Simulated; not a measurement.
```
The 2H-MoTe2 monolayer between two gates
1.0
     3.50396    0.00000    0.00000
    -1.75198    3.03452    0.00000
     0.00000    0.00000   37.43408
Te Mo
2 1
Direct
  0.33333 0.66667 0.45146
  0.33333 0.66667 0.54854
  0.00000 0.00000 0.50000
# method: plane-wave DFT, PBE-D3(BJ), built-in PAW (and 1 further level or step)
# program: unnamed code
# settings of one run: cutoff 420 eV, 48×48×1 k-mesh, Fermi-Dirac occupations, smearing width 0.02585 eV, 1 layers, stack 2H-MoTe2 monolayer, gates two, alike, added electrons 0, PAW set soft 2, distance from the layer to a gate 5 Å
# cost: 12 runs, 15 min in all on 8 threads of Arm Neoverse N1, shared host (the runs of this entry)
# notes: The program’s warnings: xc potential rough in thin density. Spin-orbit coupling is left out, which matters for the bands of elements this heavy.
# gap with uncharged gates: 1.19 eV
# gate voltage at 10×10¹³ holes per cm²: -4.08 V
# Fermi level shift at 10×10¹³ holes per cm²: -0.69 eV
# gate voltage at 10×10¹³ electrons per cm²: +3.84 V
# Fermi level shift at 10×10¹³ electrons per cm²: +0.61 eV
# total capacitance near 8×10¹³ holes per cm²: 4.59 µF/cm²
# mean quantum capacitance near 2×10¹³ holes per cm²: 74 µF/cm²
```

[Logs are printed without paths, hosts, clocks, repeated set-up lines and the standing remarks that a program may print on its own settings, such as how far it seeks lower states.]

[Hosts, paths, dates, database ids (printed as entryN), source tags and the programs' standing remarks are cut or masked in the printed files.]

[Maps of the electrostatic potential energy from the program leave out the sawtooth potential of an applied field or a dipole correction, so their vacuum need not be flat; planar profiles and work functions include it.]
